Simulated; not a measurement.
# I(V) of V(100) / 1 layer LiH / V(100)

How does V(100) / 1 layer LiH / V(100) conduct as the bias rises, and where does the voltage fall?

Main program and level: unnamed code; plane-wave DFT, PBE+D3(BJ), PAW files; relaxation of a short slab with its lowest layers held; PAW set soft_1, in the first sound run; inputs show where later runs differ.

### Step 1. Starting point

The cell holds 10 atoms: 8 V, 1 H and 1 Li. Its edges and angles: a = 3.026 Å, b = 3.026 Å, c = 27.799 Å, α = 90.0°, β = 90.0°, γ = 90.0°. It derives from LiH and V. Vacuum lies along c.

### Step 2. Relaxing the junction's middle

The distances at the junction aren't known in advance. A short slab of four layers a side finds them cheaply; its lowest layers are held. D3(BJ) dispersion is added in case the barrier binds weakly; it also acts between the metal's atoms, where it tends to overbind.

Input file input.yaml:

```yaml
crystal:
  lattice:
    - [3.026, 0.0, 0.0]
    - [0.0, 3.026, 0.0]
    - [0.0, 0.0, 27.7985928719]
  atoms:
    - { symbol: V, position: [0.5, 0.5, 0.215838263] }
    - { symbol: V, position: [0.0, 0.0, 0.2702654784] }
    - { symbol: V, position: [0.5, 0.5, 0.3246926937] }
    - { symbol: V, position: [0.0, 0.0, 0.379119909] }
    - { symbol: H, position: [0.0, 0.0, 0.4460404342] }
    - { symbol: Li, position: [0.5, 0.5, 0.4460404342] }
    - { symbol: V, position: [0.0, 0.0, 0.5129609595] }
    - { symbol: V, position: [0.5, 0.5, 0.5673881748] }
    - { symbol: V, position: [0.0, 0.0, 0.6218153901] }
    - { symbol: V, position: [0.5, 0.5, 0.6762426055] }
kpoints:
  mp_grid: { grid: [8, 8, 1] }
hamiltonian:
  xc: pbe
  dispersion: d3bj
  pseudopotentials: { kind: paw, paw: { folder: soft_1 } }
scf:
  occupations: { method: fermi_dirac, width: 0.1 }
relax:
  f_tol: 0.03
  max_steps: 80
  constraints: [{ sites: [0, 1] }]
output:
  write_potential: true
  write_density: true
  volumetric_format: npy
```

Command:

```sh
$ dft run input.yaml --threads 4 --pin off --max-ram 15360MiB --backend cpu --events-out ev --progress --plain --runs-dir out
```

Numbers of over 12 decimals in the logs are rounded to 6 here.

The program printed:

```text
Warning: crystal.symmetry: narrowed to the stabiliser of the relax constraints — unitary ops 16 → 8; lowered at sites 0, 1, 8, 9 (the operations that carried what is held of a site onto what its image site leaves free; the constrained walk keeps no symmetry that its constraints do not admit)
Engine: dft, aarch64-unknown-linux-gnu
Pseudopotentials: kind: paw
Pseudopotential: V, paw, valence charge 13, recommended cutoff 420 eV (normal), soft_1/V.paw
Pseudopotential: H, paw, valence charge 1, recommended cutoff 420 eV (normal), soft_1/H.paw
Pseudopotential: Li, paw, valence charge 3, recommended cutoff 420 eV (normal), soft_1/Li.paw
Functional definition: PBE
  parameter kappa = 0.804
  parameter beta = 0.066725
  exchange = pbe_x(kappa = kappa, mu = beta*pi^2/3)
  correlation = pbe_c(beta = beta)
Crystal: 10 atoms, lattice volume = 254.543 Å³
Basis set: ecut = 420 eV, 4885 PW (Γ), exchange–correlation on 48×48×384 points (8 copies of the dense FFT grid, shifted against one another)
Bands: 65, of which v1, the nominal top of the filled ones, is band 54 counted from 1 (53 counted from 0)
Symmetry: 8 space group operations
k-points: 15 of 64
Non-local potential: V, projectors of the file, l = 0: 3, l = 1: 2, l = 2: 3, l = 3: 1
Non-local potential: H, projectors of the file, l = 0: 2, l = 1: 1
Non-local potential: Li, projectors of the file, l = 0: 3, l = 1: 2, l = 2: 1
PAW form: soft (Blöchl's): semilocal exchange-correlation on the pseudo side does not see the compensation charge
PAW one-centre angular grid: V, 590 points (default); XC on 64 Gauss nodes
PAW one-centre angular grid: H, 110 points (default); XC on 64 Gauss nodes
PAW one-centre angular grid: Li, 110 points (default); XC on 96 Gauss nodes
Initial density: superposition of atomic densities (neutral atoms: chi_scale 0, normalization atom)
Initial wavefunctions: pseudopotential atomic-orbital guess
Functional: x = pbe(κ = 0.804, μ = 0.219515), c = pbe(β = 0.066725)
SCF iter   1: F=—  HF=-23529.777486 eV  |F-HF|=—  |Δ(HF+E_count)|=         —  Δρ=1.01e-1  dr2=1.82e2  ethr=3.10e-3  ⟨swp⟩=8.7  Hψ=4334  notcnv=0
preconditioner: auto → LDOS  [metal: Δε(μ)=0.069 eV  Ē_g=3.371 eV  σ=0.100 eV  W_gap=0.17  n_scr=64 (ndim 8)  ℏωp=15.1 eV  f_vac=0.408  D(μ)=8.53/eV (n_scr^D=64)  β→1.0]
SCF iter   2: F=—  HF=-23573.819621 eV  |F-HF|=—  |Δ(HF+E_count)|=    4.40e1  Δρ=3.64e-1  dr2=3.18e3  ethr=3.10e-3  ⟨swp⟩=14.0  Hψ=9776  notcnv=0  defer=1  recentre
SCF iter   3: F=—  HF=-23524.011709 eV  |F-HF|=—  |Δ(HF+E_count)|=    4.98e1  Δρ=7.49e-2  dr2=1.01e2  ethr=3.10e-3  ⟨swp⟩=12.1  Hψ=6219  notcnv=0  defer=9
SCF iter   4: F=—  HF=-23521.873932 eV  |F-HF|=—  |Δ(HF+E_count)|=    2.14e0  Δρ=1.98e-2  dr2=4.46e0  ethr=3.10e-3  ⟨swp⟩=9.6  Hψ=3516  notcnv=0  defer=11
SCF iter   5: F=—  HF=-23520.835663 eV  |F-HF|=—  |Δ(HF+E_count)|=    1.04e0  Δρ=2.17e-2  dr2=6.05e0  ethr=3.10e-3  ⟨swp⟩=4.5  Hψ=1667  notcnv=0  defer=2
SCF iter   6: F=—  HF=-23520.461594 eV  |F-HF|=—  |Δ(HF+E_count)|=   3.74e-1  Δρ=1.04e-2  dr2=2.03e0  ethr=3.10e-3  ⟨swp⟩=3.8  Hψ=1659  notcnv=0
SCF iter   7: F=—  HF=-23520.515676 eV  |F-HF|=—  |Δ(HF+E_count)|=   5.41e-2  Δρ=4.80e-3  dr2=4.55e-1  ethr=1.88e-3  ⟨swp⟩=3.9  Hψ=1364  notcnv=0  defer=3
SCF iter   8: F=—  HF=-23520.427120 eV  |F-HF|=—  |Δ(HF+E_count)|=   8.86e-2  Δρ=3.40e-3  dr2=3.71e-1  ethr=4.21e-4  ⟨swp⟩=3.1  Hψ=1679  notcnv=0  defer=3
SCF iter   9: F=—  HF=-23520.411631 eV  |F-HF|=—  |Δ(HF+E_count)|=   1.55e-2  Δρ=1.18e-3  dr2=5.33e-2  ethr=3.43e-4  ⟨swp⟩=1.5  Hψ=1003  notcnv=0  defer=1
SCF iter  10: F=—  HF=-23520.404016 eV  |F-HF|=—  |Δ(HF+E_count)|=   7.62e-3  Δρ=1.43e-3  dr2=5.11e-2  ethr=4.93e-5  ⟨swp⟩=2.6  Hψ=1361  notcnv=0
SCF iter  11: F=—  HF=-23520.401960 eV  |F-HF|=—  |Δ(HF+E_count)|=   2.06e-3  Δρ=1.04e-3  dr2=1.59e-2  ethr=4.73e-5  ⟨swp⟩=1.2  Hψ=1001  notcnv=0
SCF iter  12: F=—  HF=-23520.401523 eV  |F-HF|=—  |Δ(HF+E_count)|=   4.37e-4  Δρ=5.44e-4  dr2=6.36e-3  ethr=1.47e-5  ⟨swp⟩=1.5  Hψ=1017  notcnv=0
SCF iter  13: F=—  HF=-23520.401008 eV  |F-HF|=—  |Δ(HF+E_count)|=   5.16e-4  Δρ=7.52e-5  dr2=1.64e-4  ethr=5.88e-6  ⟨swp⟩=2.6  Hψ=1356  notcnv=0  defer=1
SCF iter  14: F=-23520.400983 eV  HF=-23520.400993 eV  |F-HF|=9.54e-6  |Δ(HF+E_count)|=   1.45e-5  Δρ=3.64e-5  dr2=1.83e-5  ethr=2.08e-8  ⟨swp⟩=15.5  Hψ=10998  notcnv=0
SCF 1 converged in 14 iterations: F = -23520.400983 eV  dr2 = 1.83e-5
  Residual-converged pass: ⟨swp⟩=1.6  Hψ=1170  notcnv=0  max |occ|·‖R‖ = 7.3e-9 eV (tolerance 1.0e-8 eV)  dr2=1.83e-5  dr2_onsite=4.80e-7  max |Δocc| = 1.8e-9
  greatest PAW one-centre occupation: 1.000 electrons in one spin orbital (limit 2), on the Li atom at site 5 (counted from 0), in its partial waves of l = 0
relax step   1: F+E_penalty+E_count = -23520.40098349 eV  Δ(F+E_penalty+E_count) = +0.000e0 eV  max|allowed force component| = 1.127e0 eV/Å  Δτ_max = 0.0000 Å  (14 SCF iters, dr2 threshold 2.25e-5 eV, accepted)
Initial density: handed on by an earlier stage of this run
Initial wavefunctions: those handed on with the density
SCF iter   1: F=—  HF=-23520.829961 eV  |F-HF|=—  |Δ(HF+E_count)|=         —  Δρ=2.49e-2  dr2=7.29e0  ethr=3.10e-3  ⟨swp⟩=8.3  Hψ=3135  notcnv=0
preconditioner: auto → LDOS  [metal: Δε(μ)=0.012 eV  Ē_g=2.670 eV  σ=0.100 eV  W_gap=0.03  n_scr=64 (ndim 8)  ℏωp=15.1 eV  f_vac=0.428  D(μ)=14.86/eV (n_scr^D=172)  β→1.0]
SCF iter   2: F=—  HF=-23520.695805 eV  |F-HF|=—  |Δ(HF+E_count)|=   1.34e-1  Δρ=1.79e-2  dr2=2.32e0  ethr=3.10e-3  ⟨swp⟩=2.7  Hψ=1410  notcnv=0
SCF iter   3: F=—  HF=-23520.611762 eV  |F-HF|=—  |Δ(HF+E_count)|=   8.40e-2  Δρ=3.31e-3  dr2=8.21e-2  ethr=2.15e-3  ⟨swp⟩=2.2  Hψ=1251  notcnv=0
SCF iter   4: F=—  HF=-23520.610223 eV  |F-HF|=—  |Δ(HF+E_count)|=   1.54e-3  Δρ=1.10e-3  dr2=1.50e-2  ethr=7.60e-5  ⟨swp⟩=2.1  Hψ=1272  notcnv=0
SCF iter   5: F=—  HF=-23520.610203 eV  |F-HF|=—  |Δ(HF+E_count)|=   1.99e-5  Δρ=4.18e-4  dr2=1.19e-3  ethr=1.39e-5  ⟨swp⟩=2.0  Hψ=1245  notcnv=0
SCF iter   6: F=—  HF=-23520.610203 eV  |F-HF|=—  |Δ(HF+E_count)|=   1.66e-7  Δρ=2.31e-4  dr2=2.38e-4  ethr=1.10e-6  ⟨swp⟩=2.3  Hψ=1351  notcnv=0
SCF iter   7: F=—  HF=-23520.610195 eV  |F-HF|=—  |Δ(HF+E_count)|=   8.07e-6  Δρ=1.25e-4  dr2=9.48e-5  ethr=2.20e-7  ⟨swp⟩=2.6  Hψ=1310  notcnv=0
SCF iter   8: F=-23520.610169 eV  HF=-23520.610196 eV  |F-HF|=2.69e-5  |Δ(HF+E_count)|=   9.52e-7  Δρ=7.55e-5  dr2=3.11e-5  ethr=7.35e-8  ⟨swp⟩=13.6  Hψ=9420  notcnv=0
SCF 2 converged in 8 iterations: F = -23520.610169 eV  dr2 = 3.11e-5
relax step   2: F+E_penalty+E_count = -23520.61016880 eV  Δ(F+E_penalty+E_count) = -2.092e-1 eV  max|allowed force component| = 4.938e-1 eV/Å  Δτ_max = 0.1947 Å  (8 SCF iters, dr2 threshold 7.94e-5 eV, accepted)
SCF iter   1: F=—  HF=-23520.976504 eV  |F-HF|=—  |Δ(HF+E_count)|=         —  Δρ=2.85e-2  dr2=1.73e1  ethr=3.10e-3  ⟨swp⟩=5.0  Hψ=2575  notcnv=0
preconditioner: auto → LDOS  [metal: Δε(μ)=0.006 eV  Ē_g=2.705 eV  σ=0.100 eV  W_gap=0.01  n_scr=64 (ndim 8)  ℏωp=15.1 eV  f_vac=0.436  D(μ)=14.78/eV (n_scr^D=172)  β→1.0]
SCF iter   2: F=—  HF=-23520.770457 eV  |F-HF|=—  |Δ(HF+E_count)|=   2.06e-1  Δρ=1.44e-2  dr2=1.23e0  ethr=3.10e-3  ⟨swp⟩=2.5  Hψ=1355  notcnv=0
SCF iter   3: F=—  HF=-23520.733830 eV  |F-HF|=—  |Δ(HF+E_count)|=   3.66e-2  Δρ=7.94e-3  dr2=4.41e-1  ethr=1.14e-3  ⟨swp⟩=2.7  Hψ=1464  notcnv=0
SCF iter   4: F=—  HF=-23520.720761 eV  |F-HF|=—  |Δ(HF+E_count)|=   1.31e-2  Δρ=1.42e-3  dr2=2.21e-2  ethr=4.08e-4  ⟨swp⟩=2.0  Hψ=1147  notcnv=0
SCF iter   5: F=—  HF=-23520.720203 eV  |F-HF|=—  |Δ(HF+E_count)|=   5.58e-4  Δρ=7.05e-4  dr2=4.02e-3  ethr=2.04e-5  ⟨swp⟩=2.0  Hψ=1238  notcnv=0
SCF iter   6: F=—  HF=-23520.720460 eV  |F-HF|=—  |Δ(HF+E_count)|=   2.57e-4  Δρ=2.84e-4  dr2=3.86e-4  ethr=3.72e-6  ⟨swp⟩=2.0  Hψ=1274  notcnv=0
SCF iter   7: F=—  HF=-23520.720440 eV  |F-HF|=—  |Δ(HF+E_count)|=   2.04e-5  Δρ=8.48e-5  dr2=4.09e-5  ethr=3.57e-7  ⟨swp⟩=2.3  Hψ=1310  notcnv=0
SCF iter   8: F=-23520.720437 eV  HF=-23520.720448 eV  |F-HF|=1.10e-5  |Δ(HF+E_count)|=   8.41e-6  Δρ=5.36e-5  dr2=1.39e-5  ethr=1.41e-8  ⟨swp⟩=13.3  Hψ=9582  notcnv=0
SCF 3 converged in 8 iterations: F = -23520.720437 eV  dr2 = 1.39e-5
relax step   3: F+E_penalty+E_count = -23520.72043691 eV  Δ(F+E_penalty+E_count) = -1.103e-1 eV  max|allowed force component| = 1.815e-1 eV/Å  Δτ_max = 0.1948 Å  (8 SCF iters, dr2 threshold 1.52e-5 eV, accepted)
[...]
relax step   4: F+E_penalty+E_count = -23520.79045198 eV  Δ(F+E_penalty+E_count) = -7.002e-2 eV  max|allowed force component| = 1.496e-1 eV/Å  Δτ_max = 0.1948 Å  (9 SCF iters, dr2 threshold 4.46e-6 eV, accepted)
[...]
relax step   5: F+E_penalty+E_count = -23520.81814531 eV  Δ(F+E_penalty+E_count) = -2.769e-2 eV  max|allowed force component| = 1.437e-1 eV/Å  Δτ_max = 0.1954 Å  (10 SCF iters, dr2 threshold 3.02e-6 eV, accepted)
[...]
relax step   6: F+E_penalty+E_count = -23520.82048317 eV  Δ(F+E_penalty+E_count) = -2.338e-3 eV  max|allowed force component| = 4.124e-2 eV/Å  Δτ_max = 0.0507 Å  (6 SCF iters, dr2 threshold 1.40e-5 eV, accepted)
[...]
relax step   7: F+E_penalty+E_count = -23520.82073191 eV  Δ(F+E_penalty+E_count) = -2.487e-4 eV  max|allowed force component| = 3.835e-2 eV/Å  Δτ_max = 0.0115 Å  (7 SCF iters, accepted)
SCF iter   1: F=—  HF=-23520.820518 eV  |F-HF|=—  |Δ(HF+E_count)|=         —  Δρ=4.84e-4  dr2=3.49e-3  ethr=5.01e-5  ⟨swp⟩=1.0  Hψ=1245  notcnv=0
preconditioner: auto → LDOS  [metal: Δε(μ)=0.017 eV  Ē_g=2.711 eV  σ=0.100 eV  W_gap=0.04  n_scr=64 (ndim 8)  ℏωp=15.1 eV  f_vac=0.449  D(μ)=14.80/eV (n_scr^D=172)  β→1.0]
SCF iter   2: F=—  HF=-23520.820460 eV  |F-HF|=—  |Δ(HF+E_count)|=   5.78e-5  Δρ=1.83e-4  dr2=1.92e-4  ethr=3.23e-6  ⟨swp⟩=1.1  Hψ=1126  notcnv=0
SCF iter   3: F=—  HF=-23520.820465 eV  |F-HF|=—  |Δ(HF+E_count)|=   4.94e-6  Δρ=6.72e-5  dr2=3.38e-5  ethr=1.77e-7  ⟨swp⟩=2.0  Hψ=1283  notcnv=0
SCF iter   4: F=—  HF=-23520.820800 eV  |F-HF|=—  |Δ(HF+E_count)|=   3.35e-4  Δρ=1.11e-5  dr2=1.26e-6  ethr=3.13e-8  ⟨swp⟩=2.0  Hψ=1138  notcnv=0
SCF iter   5: F=—  HF=-23520.820800 eV  |F-HF|=—  |Δ(HF+E_count)|=   1.31e-7  Δρ=6.08e-6  dr2=2.64e-7  ethr=9.26e-11  ⟨swp⟩=11.8  Hψ=7629  notcnv=0
SCF iter   6: F=-23520.820800 eV  HF=-23520.820800 eV  |F-HF|=8.01e-9  |Δ(HF+E_count)|=   5.18e-8  Δρ=1.51e-6  dr2=1.15e-8  ethr=9.26e-11  ⟨swp⟩=10.2  Hψ=6182  notcnv=0
SCF 8 converged in 6 iterations: F = -23520.820800 eV  dr2 = 1.15e-8
relax step   8: F+E_penalty+E_count = -23520.82080014 eV  Δ(F+E_penalty+E_count) = -6.823e-5 eV  max|allowed force component| = 2.909e-3 eV/Å  Δτ_max = 0.0033 Å  (6 SCF iters, accepted)
NSCF: frozen V_eff on 15 k-points
the search or the solves at the SCF's close seem to have found levels that the self-consistency loop had missed (the run counts 1). By its estimate they hold 1.30e-11 electrons. The energies and the density leave them out; if the run goes on with those levels, later outputs use occupations computed again with them
WARN: The output density's exchange-correlation potential varies sharply where the density is thin. Do not read a vacuum level from v_tot or v_xc, or from such a field of the output density. On a cell that repeats whose density bears no net charge and no dipole along the vacuum's axis use v_es (v_loc + v_h of the components); under efield.dipole_correction with no amplitude use v_es + v_field, which holds any externa [...]
SCF converged after 6 iterations
Free energy (F): -23520.820800 eV
Harris-Foulkes:  -23520.820800 eV  (|F-HF|=8.01e-9)
Internal energy: -23520.335414 eV  (E = F + TS)
E sigma→0 (E₀):  -23520.578107 eV
Entropy (-TS):   -0.485386 eV (-48.539 meV/atom)
Fermi energy:    5.428815 eV
--- Per-component energies (eV) ---
  E_band       = -2412.335183
  E_kinetic    = 2389.938559
  E_local      = -137144.476901  (includes V_loc(G=0)·N_el)
  E_nonlocal   = 637.226038
  E_hartree    = 67300.804470
  E_xc         = -934.143433
  E_vxc        = -1181.859275  (∫ρ·V_xc dr)
  E_paw        = -9028.053226  (= ΣΔE_a)
  E_vpaw       = -1714.769089  (= ΣTr[D̂ρ^β])
  E_aug_tail   = 0.007331  (compensation charges beyond the density's cutoff)
  E_ewald      = 53262.921616
  E_disp       = -4.559866  (pairwise vdW)
  E_smearing   = -0.485386  (= −TS)
  E_closure    = -0.000000  (closes the sum)
  Σ components = -23520.820800   (vs F -23520.820800, Δ=0.00e0)
--- Forces (eV/Å), atoms counted from 1 ---
  atom   1  V      0.00000000     0.00000000     0.95074363
  atom   2  V      0.00000000     0.00000000    -0.95332147
  atom   3  V     -0.00000000     0.00000000    -0.00025169
  atom   4  V     -0.00000000     0.00000000     0.00162698
  atom   5  H     -0.00000000     0.00000000     0.00102858
  atom   6  Li     0.00000000     0.00000000     0.00121032
  atom   7  V      0.00000000     0.00000000     0.00114530
  atom   8  V     -0.00000000     0.00000000     0.00188111
  atom   9  V     -0.00000000     0.00000000    -0.00290927
  atom  10  V      0.00000000     0.00000000    -0.00109792
  max |Σ_I F_I| component: 5.56e-5 eV/Å
--- Band table (eV; the first three rows and the last of 15) ---
  k-point 0: bands = [... 50 lower, 5.6092, 5.6167, 5.6167, 5.7733, 5.7733, 5.7941, 5.7941, 5.8641, ... 7 higher]
  k-point 1: bands = [... 50 lower, 5.3462, 5.3913, 5.4819, 5.5816, 5.8214, 5.8643, 5.8839, 5.9001, ... 7 higher]
  k-point 2: bands = [... 50 lower, 4.9271, 4.9415, 5.3426, 5.4508, 5.6208, 5.7538, 5.7647, 5.9162, ... 7 higher]
  k-point 14: bands = [... 50 lower, 4.4991, 4.4991, 4.8177, 4.8177, 5.8734, 5.8734, 6.9055, 6.9127, ... 7 higher]
--- Relaxed structure (8 steps of the walk, 8 accepted, 0 SCFs on fresh bases) ---
  F+E_penalty+E_count = -23520.82080014 eV   max|allowed force component| = 2.909e-3 eV/Å
  atoms:
    - { symbol: V, position: [0.5, 0.5, 0.215838] }
    - { symbol: V, position: [0.0, 0.0, 0.270265] }
    - { symbol: V, position: [0.5, 0.5, 0.322524] }
    - { symbol: V, position: [0, 0.0, 0.370092] }
    - { symbol: H, position: [0, 0.0, 0.434892] }
    - { symbol: Li, position: [0.5, 0.5, 0.434839] }
    - { symbol: V, position: [0, 0.0, 0.499578] }
    - { symbol: V, position: [0.5, 0.5, 0.546896] }
    - { symbol: V, position: [0, 0.0, 0.600859] }
    - { symbol: V, position: [0.5, 0.5, 0.647511] }
```

It took 48 s on 4 threads of Arm Neoverse V2, shared host; peak memory 0.75 GiB.

This run has no spin polarisation, although V can carry a moment.

The steps of the relaxation:

```
step  energy less that of the first step (eV)  largest force component (eV/Å)
   1                                   0.0000                          1.1270
   2                                  -0.2092                          0.4938
   3                                  -0.3195                          0.1815
   4                                  -0.3895                          0.1496
   5                                  -0.4172                          0.1437
   6                                  -0.4195                          0.0412
   7                                  -0.4197                          0.0383
   8                                  -0.4198                          0.0029
```

The atoms that moved most (Å):

| atom | dx | dy | dz | length |
| --- | --- | --- | --- | --- |
| V10 | 0.000 | 0.000 | -0.799 | 0.799 |
| V9 | 0.000 | 0.000 | -0.583 | 0.583 |
| V8 | 0.000 | 0.000 | -0.570 | 0.570 |
| V7 | 0.000 | 0.000 | -0.372 | 0.372 |
| Li6 | 0.000 | 0.000 | -0.311 | 0.311 |
| H5 | 0.000 | 0.000 | -0.310 | 0.310 |
| V4 | 0.000 | 0.000 | -0.251 | 0.251 |
| V3 | 0.000 | 0.000 | -0.060 | 0.060 |

Final coordinates:

```cif
data_structure
_symmetry_space_group_name_H-M 'P 1'
_symmetry_Int_Tables_number 1
_cell_length_a 3.0260
_cell_length_b 3.0260
_cell_length_c 27.7986
_cell_angle_alpha 90.000
_cell_angle_beta 90.000
_cell_angle_gamma 90.000
_cell_volume 254.54
loop_
_atom_site_label
_atom_site_type_symbol
_atom_site_fract_x
_atom_site_fract_y
_atom_site_fract_z
_atom_site_occupancy
V1 V 0.50000 0.50000 0.21584 1
V2 V 0.00000 0.00000 0.27027 1
V3 V 0.50000 0.50000 0.32252 1
V4 V 0.00000 0.00000 0.37009 1
H5 H 0.00000 0.00000 0.43489 1
Li6 Li 0.50000 0.50000 0.43484 1
V7 V 0.00000 0.00000 0.49958 1
V8 V 0.50000 0.50000 0.54690 1
V9 V 0.00000 0.00000 0.60086 1
V10 V 0.50000 0.50000 0.64751 1
```

This step gave:

```
free energy             : -23520.8208 eV
energy at zero smearing : -23520.5781 eV
Fermi energy            : 5.429 eV
```

The largest force component on a free atom ends at 0.0029 eV/Å, under the tolerance of 0.03, after 8 steps.

(Continued in part 2 of 2.)

[Logs are printed without paths, hosts, clocks, repeated set-up lines and the standing remarks that a program may print on its own settings, such as how far it seeks lower states.]

[Hosts, paths, dates, database ids (printed as entryN), source tags and the programs' standing remarks are cut or masked in the printed files.]
